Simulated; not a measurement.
**H-terminated Si(111) with 2 oxygen atoms in back bonds of a 2×2 cell: bands and core levels**

Aim: core-level components, unfolded bands and work function of H-terminated Si(111) with 2 oxygen atoms in back bonds of a 2×2 cell.

Main program and level: unnamed code; DFT, PBE, plane-wave PAW, scalar-relativistic; PAW set soft_1.

### 1. Set-up

The cell holds 34 atoms: 8 H, 24 Si and 2 O. Cell: a = 7.679 Å, b = 7.679 Å, c = 24.484 Å, α = 90.0°, β = 90.0°, γ = 60.0°. It derives from Si. How the cell was made: terminated face; group: H; share of top atoms: 1; rest: H; oxygen in back bonds: 2; lower face: H. Regions: ad, 6 atoms (4 H and 2 O); L1, 4 atoms (4 Si); L2, 4 atoms (4 Si); L3, 4 atoms (4 Si); mid, 4 atoms (4 Si); rest, 12 atoms (8 Si and 4 H). Vacuum lies along c.

### 2. Relaxation

Levels and vacuum steps follow bond lengths, so the atoms are relaxed first. 12 atoms are held to stand for the bulk. A dipole correction cancels the field between unlike faces.

The input, input.yaml:

```yaml
crystal:
  lattice:
    - [7.6791796437, 0.0, 0.0]
    - [3.8395898218, 6.6503646517, 0.0]
    - [0.0, 0.0, 24.4837769138]
  atoms:
    - { symbol: H, position: [0.0, 0.0, 0.714096398] }
    - { symbol: H, position: [0.5, 0.0, 0.714096398] }
    - { symbol: H, position: [0.0, 0.5, 0.714096398] }
    - { symbol: H, position: [0.5, 0.5, 0.714096398] }
    - { symbol: Si, position: [0.0, 0.0, 0.658140979] }
    - { symbol: Si, position: [0.5, 0.0, 0.658140979] }
    - { symbol: Si, position: [0.0, 0.5, 0.658140979] }
    - { symbol: Si, position: [0.5, 0.5, 0.658140979] }
    - { symbol: O, position: [0.897870705, 0.20425859, 0.652346265] }
    - { symbol: O, position: [0.897870705, 0.897870705, 0.652346265] }
    - { symbol: Si, position: [0.833333333, 0.333333333, 0.601623842] }
    - { symbol: Si, position: [0.333333333, 0.333333333, 0.601623842] }
    - { symbol: Si, position: [0.833333333, 0.833333333, 0.601623842] }
    - { symbol: Si, position: [0.333333333, 0.833333333, 0.601623842] }
    - { symbol: Si, position: [0.833333333, 0.333333333, 0.505590498] }
    - { symbol: Si, position: [0.333333333, 0.333333333, 0.505590498] }
    - { symbol: Si, position: [0.833333333, 0.833333333, 0.505590498] }
    - { symbol: Si, position: [0.333333333, 0.833333333, 0.505590498] }
    - { symbol: Si, position: [0.166666667, 0.166666667, 0.473579383] }
    - { symbol: Si, position: [0.666666667, 0.166666667, 0.473579383] }
    - { symbol: Si, position: [0.166666667, 0.666666667, 0.473579383] }
    - { symbol: Si, position: [0.666666667, 0.666666667, 0.473579383] }
    - { symbol: Si, position: [0.166666667, 0.166666667, 0.377546039] }
    - { symbol: Si, position: [0.666666667, 0.166666667, 0.377546039] }
    - { symbol: Si, position: [0.166666667, 0.666666667, 0.377546039] }
    - { symbol: Si, position: [0.666666667, 0.666666667, 0.377546039] }
    - { symbol: Si, position: [0.0, 0.0, 0.345534924] }
    - { symbol: Si, position: [0.5, 0.0, 0.345534924] }
    - { symbol: Si, position: [0.0, 0.5, 0.345534924] }
    - { symbol: Si, position: [0.5, 0.5, 0.345534924] }
    - { symbol: H, position: [0.0, 0.0, 0.285903602] }
    - { symbol: H, position: [0.5, 0.0, 0.285903602] }
    - { symbol: H, position: [0.0, 0.5, 0.285903602] }
    - { symbol: H, position: [0.5, 0.5, 0.285903602] }
kpoints:
  mp_grid: { grid: [3, 3, 1] }
scf:
  occupations: { method: fermi_dirac, width: 0.02 }
  n_extra_bands: 24
hamiltonian:
  xc: pbe
  pseudopotentials: { kind: paw, paw: { folder: soft_1 } }
output:
  forces: true
  write_potential: true
  volumetric_format: []
efield:
  axis: 3
  dipole_correction: true
relax:
  f_tol: 0.03
  max_steps: 70
  constraints: [{ sites: [22, 23, 24, 25, 26, 27, 28, 29, 30, 31, 32, 33] }]
```

On the command line:

```
$ dft run input.yaml --threads 4 --pin off --max-ram 11264MiB --backend cpu --events-out ev --progress --plain --runs-dir out
```

Numbers of over 12 decimals in the logs are rounded to 6 here.

Log:

```text
scf.n_extra_bands = 24 over 58 filled bands (N_el = 116.0): the run solves 82 bands
Engine: dft, aarch64-unknown-linux-gnu
Pseudopotentials: kind: paw
Pseudopotential: H, paw, valence charge 1, recommended cutoff 420 eV (normal), soft_1/H.paw
Pseudopotential: Si, paw, valence charge 4, recommended cutoff 420 eV (normal), soft_1/Si.paw
Pseudopotential: O, paw, valence charge 6, recommended cutoff 420 eV (normal), soft_1/O.paw
Functional definition: PBE
  parameter kappa = 0.804
  parameter beta = 0.066725
  exchange = pbe_x(kappa = kappa, mu = beta*pi^2/3)
  correlation = pbe_c(beta = beta)
Crystal: 34 atoms, lattice volume = 1250.370 Å³
Basis set: ecut = 420 eV, 24399 PW (Γ), exchange–correlation on 108×108×360 points (8 copies of the dense FFT grid, shifted against one another)
Bands: 82, of which v1, the nominal top of the filled ones, is band 58 counted from 1 (57 counted from 0)
Symmetry: 2 space group operations
Space group: Cm (ITA 8), of the structure as read, at distance tolerance 1.1e-4 Å
k-points: 4 of 9 (time reversal used)
Non-local potential: H, projectors of the file, l = 0: 2, l = 1: 1
Non-local potential: Si, projectors of the file, l = 0: 2, l = 1: 2, l = 2: 1
Non-local potential: O, projectors of the file, l = 0: 2, l = 1: 2, l = 2: 1
PAW form: soft (Blöchl's): semilocal exchange-correlation on the pseudo side does not see the compensation charge
PAW one-centre angular grid: H, 110 points (default); XC on 64 Gauss nodes
PAW one-centre angular grid: Si, 110 points (default); XC on 64 Gauss nodes
PAW one-centre angular grid: O, 110 points (default); XC on 64 Gauss nodes
Initial density: superposition of atomic densities (neutral atoms: chi_scale 0, normalization atom)
Initial wavefunctions: pseudopotential atomic-orbital guess
Functional: x = pbe(κ = 0.804, μ = 0.219515), c = pbe(β = 0.066725)
SCF iter   1: F=—  HF=-16519.541755 eV  |F-HF|=—  |Δ(HF+E_count)|=         —  Δρ=5.73e-2  dr2=3.66e1  ethr=3.10e-3  p=0.000 e·Å  D=3.74e-8 V/Å  ΔV_dip=-0.00 eV  dr2_dipole=1.83e-1  V_vac-E_F(+/−)=5.74/5.74 eV  ⟨swp⟩=8.0  Hψ=2005  notcnv=0  defer=14
efield: sawtooth ramp at fractional position 0.9500 (placed from the atoms, in the widest stretch of the axis that holds none; the zero of the levels goes with the place), width 0.1000; the density the first Hamiltonian is built on has a dipole p = 0.000 e·Å; the dipole correction subtracts the counter field D = 3.74e-8 V/Å, which shifts the + side's vacuum level by -0.00 eV against the − side's; the planar-averaged density in the ramp window peaks in size at 2.5e-6 e/Å³
preconditioner: auto → Resta (q_TF=auto, 1.836 Å⁻¹)  ε∞=2.7  [insulator: Δε(μ)=0.489 eV  Ē_g=8.385 eV  σ=0.020 eV  W_gap=1.00  n_scr=134 (ndim 8)  ℏωp=11.0 eV  f_vac=0.471  D(μ)=0.00/eV (n_scr^D=0)  ε∞_Penn≈2.7  vacuum switching on, ρ_ref=5.1e-3 e/Å³]
SCF iter   2: F=—  HF=-16510.371607 eV  |F-HF|=—  |Δ(HF+E_count)|=    9.17e0  Δρ=2.38e-2  dr2=1.88e1  ethr=3.10e-3  p=-0.285 e·Å  D=-4.12e-2 V/Å  ΔV_dip=1.01 eV  dr2_dipole=5.30e0  V_vac-E_F(+/−)=5.67/4.66 eV  ⟨swp⟩=4.2  Hψ=1010  notcnv=0  defer=63
preconditioner: auto → LDOS  [insulator: Δε(μ)=0.057 eV  Ē_g=7.908 eV  σ=0.020 eV  W_gap=0.57  n_scr=134 (ndim 8)  ℏωp=11.1 eV  f_vac=0.479  D(μ)=12.74/eV (n_scr^D=52)  ε∞_Penn≈3.0  β→1.0]
SCF iter   3: F=—  HF=-16508.286167 eV  |F-HF|=—  |Δ(HF+E_count)|=    2.09e0  Δρ=5.74e-3  dr2=1.30e0  ethr=3.10e-3  p=0.094 e·Å  D=1.36e-2 V/Å  ΔV_dip=-0.33 eV  dr2_dipole=1.54e-1  V_vac-E_F(+/−)=3.48/3.82 eV  ⟨swp⟩=4.0  Hψ=680  notcnv=0  defer=60
SCF iter   4: F=—  HF=-16508.273997 eV  |F-HF|=—  |Δ(HF+E_count)|=   1.22e-2  Δρ=4.23e-3  dr2=4.83e-1  ethr=1.12e-3  p=-0.020 e·Å  D=-2.88e-3 V/Å  ΔV_dip=0.07 eV  dr2_dipole=2.26e-3  V_vac-E_F(+/−)=3.79/3.72 eV  ⟨swp⟩=3.5  Hψ=547  notcnv=0  defer=64
SCF iter   5: F=—  HF=-16508.195051 eV  |F-HF|=—  |Δ(HF+E_count)|=   7.89e-2  Δρ=1.33e-3  dr2=3.44e-2  ethr=4.16e-4  p=0.004 e·Å  D=6.08e-4 V/Å  ΔV_dip=-0.01 eV  dr2_dipole=4.66e-3  V_vac-E_F(+/−)=3.56/3.57 eV  ⟨swp⟩=3.0  Hψ=490  notcnv=0  defer=64
SCF iter   6: F=—  HF=-16508.193911 eV  |F-HF|=—  |Δ(HF+E_count)|=   1.14e-3  Δρ=3.86e-4  dr2=6.64e-3  ethr=2.97e-5  p=0.004 e·Å  D=5.62e-4 V/Å  ΔV_dip=-0.01 eV  dr2_dipole=1.95e-3  V_vac-E_F(+/−)=3.56/3.57 eV  ⟨swp⟩=2.5  Hψ=619  notcnv=0  defer=64
SCF iter   7: F=—  HF=-16508.193861 eV  |F-HF|=—  |Δ(HF+E_count)|=   4.94e-5  Δρ=1.16e-4  dr2=7.63e-4  ethr=5.72e-6  p=-0.003 e·Å  D=-4.01e-4 V/Å  ΔV_dip=0.01 eV  dr2_dipole=2.16e-4  V_vac-E_F(+/−)=3.56/3.55 eV  ⟨swp⟩=2.2  Hψ=419  notcnv=0  defer=64
SCF iter   8: F=—  HF=-16508.193897 eV  |F-HF|=—  |Δ(HF+E_count)|=   3.63e-5  Δρ=3.46e-5  dr2=4.55e-5  ethr=6.58e-7  p=-0.004 e·Å  D=-6.20e-4 V/Å  ΔV_dip=0.02 eV  dr2_dipole=1.04e-5  V_vac-E_F(+/−)=3.56/3.55 eV  ⟨swp⟩=2.8  Hψ=475  notcnv=0  defer=64
SCF iter   9: F=-16508.193900 eV  HF=-16508.193901 eV  |F-HF|=1.67e-6  |Δ(HF+E_count)|=   3.85e-6  Δρ=8.83e-6  dr2=3.68e-6  ethr=1.94e-8  p=-0.005 e·Å  D=-7.08e-4 V/Å  ΔV_dip=0.02 eV  dr2_dipole=3.51e-7  V_vac-E_F(+/−)=3.56/3.55 eV  ⟨swp⟩=14.0  Hψ=3244  notcnv=0
SCF 1 converged in 9 iterations: F = -16508.193900 eV  dr2 = 3.68e-6
  greatest PAW one-centre occupation: 0.902 electrons in one spin orbital (limit 2), on the O atom at site 9 (counted from 0), in its partial waves of l = 0
relax step   1: F+E_penalty+E_count = -16508.19389968 eV  Δ(F+E_penalty+E_count) = +0.000e0 eV  max|allowed force component| = 1.664e1 eV/Å  Δτ_max = 0.0000 Å  (9 SCF iters, dr2 threshold 2.25e-5 eV, accepted)
Initial density: handed on by an earlier stage of this run
Initial wavefunctions: those handed on with the density
iter 1 solved again at ethr=8.18e-4 eV; its pass at ethr=3.10e-3 eV (dr2=9.49e-1 eV) is discarded
SCF iter   1: F=—  HF=-16516.394864 eV  |F-HF|=—  |Δ(HF+E_count)|=         —  Δρ=1.06e-2  dr2=1.02e0  ethr=8.18e-4  p=-0.005 e·Å  D=-7.08e-4 V/Å  ΔV_dip=0.02 eV  dr2_dipole=1.66e-2  V_vac-E_F(+/−)=3.78/3.76 eV  ⟨swp⟩=1.0  Hψ=1556  notcnv=0  defer=48
efield: sawtooth ramp at fractional position 0.9500 (handed on by an earlier solve), width 0.1000; the density the first Hamiltonian is built on has a dipole p = -0.005 e·Å; the dipole correction subtracts the counter field D = -7.08e-4 V/Å, which shifts the + side's vacuum level by +0.02 eV against the − side's; the planar-averaged density in the ramp window peaks in size at 2.5e-6 e/Å³
[...]
SCF iter   5: F=—  HF=-16520.777265 eV  |F-HF|=—  |Δ(HF+E_count)|=   3.85e-4  Δρ=6.96e-6  dr2=9.43e-7  ethr=1.06e-8  p=-0.114 e·Å  D=-1.65e-2 V/Å  ΔV_dip=0.40 eV  dr2_dipole=4.19e-9  V_vac-E_F(+/−)=4.54/4.13 eV  ⟨swp⟩=2.0  Hψ=480  notcnv=0  defer=69
SCF iter   6: F=—  HF=-16520.777265 eV  |F-HF|=—  |Δ(HF+E_count)|=   1.20e-7  Δρ=2.16e-6  dr2=1.08e-7  ethr=8.13e-10  p=-0.114 e·Å  D=-1.65e-2 V/Å  ΔV_dip=0.40 eV  dr2_dipole=5.67e-9  V_vac-E_F(+/−)=4.54/4.13 eV  ⟨swp⟩=2.0  Hψ=439  notcnv=0  defer=69
SCF iter   7: F=-16520.777265 eV  HF=-16520.777265 eV  |F-HF|=4.68e-9  |Δ(HF+E_count)|=   2.86e-8  Δρ=1.00e-6  dr2=1.44e-8  ethr=8.62e-11  p=-0.114 e·Å  D=-1.65e-2 V/Å  ΔV_dip=0.40 eV  dr2_dipole=1.87e-11  V_vac-E_F(+/−)=4.54/4.13 eV  ⟨swp⟩=10.2  Hψ=2312  notcnv=0
SCF 10 converged in 7 iterations: F = -16520.777265 eV  dr2 = 1.44e-8
relax step  10: F+E_penalty+E_count = -16520.77726474 eV  Δ(F+E_penalty+E_count) = -8.879e-4 eV  max|allowed force component| = 2.040e-2 eV/Å  Δτ_max = 0.0156 Å  (7 SCF iters, accepted)
NSCF: frozen V_eff on 4 k-points
the band table was solved once a step of the walk had ended and its energy, with any forces and stress, was formed, with the checks that follow a solve (2397 applications of the Hamiltonian). They found nothing against the state; the energy, forces and stress were not computed again (output.eigenvalues in the input reference)
WARN: The output density's exchange-correlation potential varies sharply where the density is thin. Do not read a vacuum level from v_tot or v_xc, or from such a field of the output density. On a cell that repeats whose density bears no net charge and no dipole along the vacuum's axis use v_es (v_loc + v_h of the components); under efield.dipole_correction with no amplitude use v_es + v_field, which holds any externa [...]
SCF converged after 7 iterations
Free energy (F): -16520.777265 eV
Harris-Foulkes:  -16520.777265 eV  (|F-HF|=4.68e-9)
Internal energy: -16520.777265 eV  (E = F + TS)
E sigma→0 (E₀):  -16520.777265 eV
Fermi energy:    0.109380 eV
Dipole field:    D = -0.016456 V/Å  (p = -0.113709 e·Å, saw-weighted, corrected)
Work function:   Φ+ = 4.5352 eV   Φ− = 4.1323 eV
Levels:          The Fermi level and band energies are counted from a zero that moves with the ramp; work functions are not
--- Per-component energies (eV) ---
  E_band       = -684.876078
  E_kinetic    = 1434.348178
  E_local      = -33436.700197  (includes V_loc(G=0)·N_el)
  E_nonlocal   = 659.079198
  E_hartree    = 16106.387241
  E_xc         = -1569.765514
  E_vxc        = -1420.516094  (∫ρ·V_xc dr)
  E_paw        = -12611.003081  (= ΣΔE_a)
  E_vpaw       = -134.262943  (= ΣTr[D̂ρ^β])
  E_aug_tail   = -0.005384  (compensation charges beyond the density's cutoff)
  E_efield     = 0.000936  (sawtooth field / dipole correction)
  E_vefield    = 0.413817  (∫n·V_field dr)
  E_ewald      = 12896.881359
  E_smearing   = -0.000000  (= −TS)
  E_closure    = 0.000000  (closes the sum)
  Σ components = -16520.777265   (vs F -16520.777265, Δ=0.00e0)
--- Forces (eV/Å), atoms counted from 1 ---
  atom   1  H      0.00885431    -0.00511204     0.01021416
  atom   2  H      0.00111007    -0.00269513     0.00250127
  atom   3  H     -0.00550967     0.00318101     0.00236224
  atom   4  H      0.00288908     0.00038621     0.00250127
  atom   5  Si    -0.02040154     0.01177884    -0.01972971
  atom   6  Si     0.00226746     0.01049907    -0.00352370
  atom   7  Si     0.00490675    -0.00283291     0.00163801
  atom   8  Si    -0.00795873    -0.00721322    -0.00352370
  atom   9  O      0.00680835    -0.00498811    -0.00970382
  atom  10  O      0.00772401    -0.00340215    -0.00970382
  atom  11  Si    -0.00335254    -0.00851434     0.00696098
  atom  12  Si    -0.00505129     0.00291636    -0.00567009
  atom  13  Si     0.00569736     0.00716056     0.00696098
  atom  14  Si    -0.00012025     0.00006943     0.01770922
  atom  15  Si    -0.00142464     0.00065163     0.00914796
  atom  16  Si     0.00144484    -0.00083418    -0.00012046
  atom  17  Si    -0.00127665     0.00090796     0.00914796
  atom  18  Si     0.00000080    -0.00000046    -0.00238721
  atom  19  Si     0.00037963     0.00488901    -0.00418775
  atom  20  Si     0.00492098    -0.00284113    -0.00406715
  atom  21  Si    -0.00404419    -0.00277327    -0.00418775
  atom  22  Si     0.00354619    -0.00204739    -0.00656906
  atom  23  Si    -0.06786357     0.03234763    -0.17201763
  atom  24  Si     0.02653099    -0.01531767    -0.25055378
  atom  25  Si    -0.06194565     0.04259776    -0.17201763
  atom  26  Si     0.10835653    -0.06255967     0.28163543
  atom  27  Si    -0.00131143     0.00075715     0.80841195
  atom  28  Si     0.02422137     0.05105328     0.89298513
  atom  29  Si     0.01302519    -0.00752009     0.81284485
  atom  30  Si    -0.03210275    -0.04650296     0.89298513
  atom  31  H      0.00023526    -0.00013583    -0.77539437
  atom  32  H     -0.01885044    -0.02798277    -0.76915638
  atom  33  H     -0.00651328     0.00376044    -0.77628417
  atom  34  H      0.01480857     0.03031634    -0.76915638
  max |Σ_I F_I| component: 5.20e-5 eV/Å
--- Band table (eV) ---
  k-point 0: bands = [... 54 lower, -1.0493, -0.6954, -0.5457, -0.4421, 0.6608, 0.8008, 0.8455, 0.9990, ... 20 higher]
  k-point 1: bands = [... 54 lower, -1.5909, -1.3415, -1.0891, -0.8143, 0.8746, 1.2344, 1.5007, 1.6464, ... 20 higher]
  k-point 2: bands = [... 54 lower, -1.4411, -1.2733, -1.0644, -0.7878, 0.8584, 1.1478, 1.5573, 1.7066, ... 20 higher]
  k-point 3: bands = [... 54 lower, -1.7244, -1.6682, -1.2797, -1.1950, 1.4251, 1.6528, 2.0260, 2.1627, ... 20 higher]
--- Relaxed structure (10 steps of the walk, 10 accepted, 0 SCFs on fresh bases) ---
  F+E_penalty+E_count = -16520.77726474 eV   max|allowed force component| = 2.040e-2 eV/Å
  atoms:
    - { symbol: H, position: [0.175698, -0.087849, 0.720661] }
    - { symbol: H, position: [0.478915, 0.006421, 0.694359] }
    - { symbol: H, position: [0.00227865, 0.498861, 0.691215] }
    - { symbol: H, position: [0.478915, 0.514664, 0.694359] }
    - { symbol: Si, position: [0.079620, -0.039810, 0.665740] }
    - { symbol: Si, position: [0.486914, 0.00440491, 0.633035] }
    - { symbol: Si, position: [0.000667097, 0.499666, 0.629981] }
    - { symbol: Si, position: [0.486914, 0.508681, 0.633035] }
    - { symbol: O, position: [0.926314, 0.200064, 0.659919] }
    - { symbol: O, position: [0.926314, 0.873622, 0.659919] }
    - { symbol: Si, position: [0.819326, 0.354044, 0.606510] }
    - { symbol: Si, position: [0.331123, 0.334439, 0.599929] }
    - { symbol: Si, position: [0.819326, 0.826630, 0.606510] }
    - { symbol: Si, position: [0.328666, 0.835667, 0.599758] }
    - { symbol: Si, position: [0.834399, 0.324471, 0.508851] }
    - { symbol: Si, position: [0.331826, 0.334087, 0.504607] }
    - { symbol: Si, position: [0.834399, 0.841131, 0.508851] }
    - { symbol: Si, position: [0.331390, 0.834305, 0.504430] }
    - { symbol: Si, position: [0.163924, 0.167806, 0.473482] }
    - { symbol: Si, position: [0.664668, 0.167666, 0.472963] }
    - { symbol: Si, position: [0.163924, 0.668270, 0.473482] }
    - { symbol: Si, position: [0.671496, 0.664252, 0.476318] }
    - { symbol: Si, position: [0.166667, 0.166667, 0.377546039] }
    - { symbol: Si, position: [0.666666667, 0.1666666665, 0.377546039] }
    - { symbol: Si, position: [0.166667, 0.6666666665, 0.377546039] }
    - { symbol: Si, position: [0.666667, 0.666667, 0.377546039] }
    - { symbol: Si, position: [0.0, 0.0, 0.345535] }
    - { symbol: Si, position: [0.500000, 0.0, 0.345535] }
    - { symbol: Si, position: [2.7755575615628914e-17, 0.5, 0.345535] }
    - { symbol: Si, position: [0.5, 0.5, 0.345535] }
    - { symbol: H, position: [0.0, 0.0, 0.285903602] }
    - { symbol: H, position: [0.500000, 0.0, 0.285903602] }
    - { symbol: H, position: [2.7755575615628914e-17, 0.5, 0.285903602] }
    - { symbol: H, position: [0.5, 0.5, 0.285903602] }
```

It took 2.2 min on 4 threads of Arm Neoverse V1, shared host; peak memory 2.2 GiB; 7.6 min of CPU time.

The steps of the relaxation:

```
step  energy less that of the first step (eV)  largest force component (eV/Å)
   1                                   0.0000                         16.6421
   2                                  -7.9203                          8.7512
   3                                 -11.2346                          2.9239
   4                                 -11.9909                          1.0621
   5                                 -12.3206                          0.5169
   6                                 -12.4975                          0.2807
   7                                 -12.5603                          0.1581
   8                                 -12.5791                          0.1316
   9                                 -12.5825                          0.0494
  10                                 -12.5834                          0.0204
```

The run keeps the 2 symmetry operations that it works with, so distortions that break them were not tested.

The atoms that moved most (Å):

```
atom      dx      dy      dz  length
  H1   1.012  -0.584   0.161   1.179
 Si7   0.004  -0.002  -0.689   0.689
 Si6  -0.084   0.029  -0.615   0.621
 Si8  -0.067   0.058  -0.615   0.621
 Si5   0.459  -0.265   0.186   0.561
  H3   0.013  -0.008  -0.560   0.560
  H4  -0.106   0.098  -0.483   0.504
  H2  -0.137   0.043  -0.483   0.504
```

This step gave:

| Quantity | Value |
| --- | --- |
| free energy | -16520.7773 eV |
| Fermi energy | 0.1094 eV |
| symmetry operations | 2 |
| gap on the k-mesh | 1.103 eV |
| ionisation potential, upper face | 5.087 eV |
| upper vacuum level less the lowest empty level (Kohn–Sham affinity) | 3.984 eV |
| ionisation potential, lower face | 4.684 eV |

The relaxation ends 370 meV an atom lower, with a largest force component of 0.020 eV/Å on the free atoms.

(Part 1 of 4 ends here.)

[Logs are printed without paths, hosts, clocks, repeated set-up lines and the standing remarks that a program may print on its own settings, such as how far it seeks lower states.]

[Hosts, paths, dates, database ids (printed as entryN), source tags and the programs' standing remarks are cut or masked in the printed files.]

[Maps of the electrostatic potential energy from the program leave out the sawtooth potential of an applied field or a dipole correction, so their vacuum need not be flat; work functions include it.]
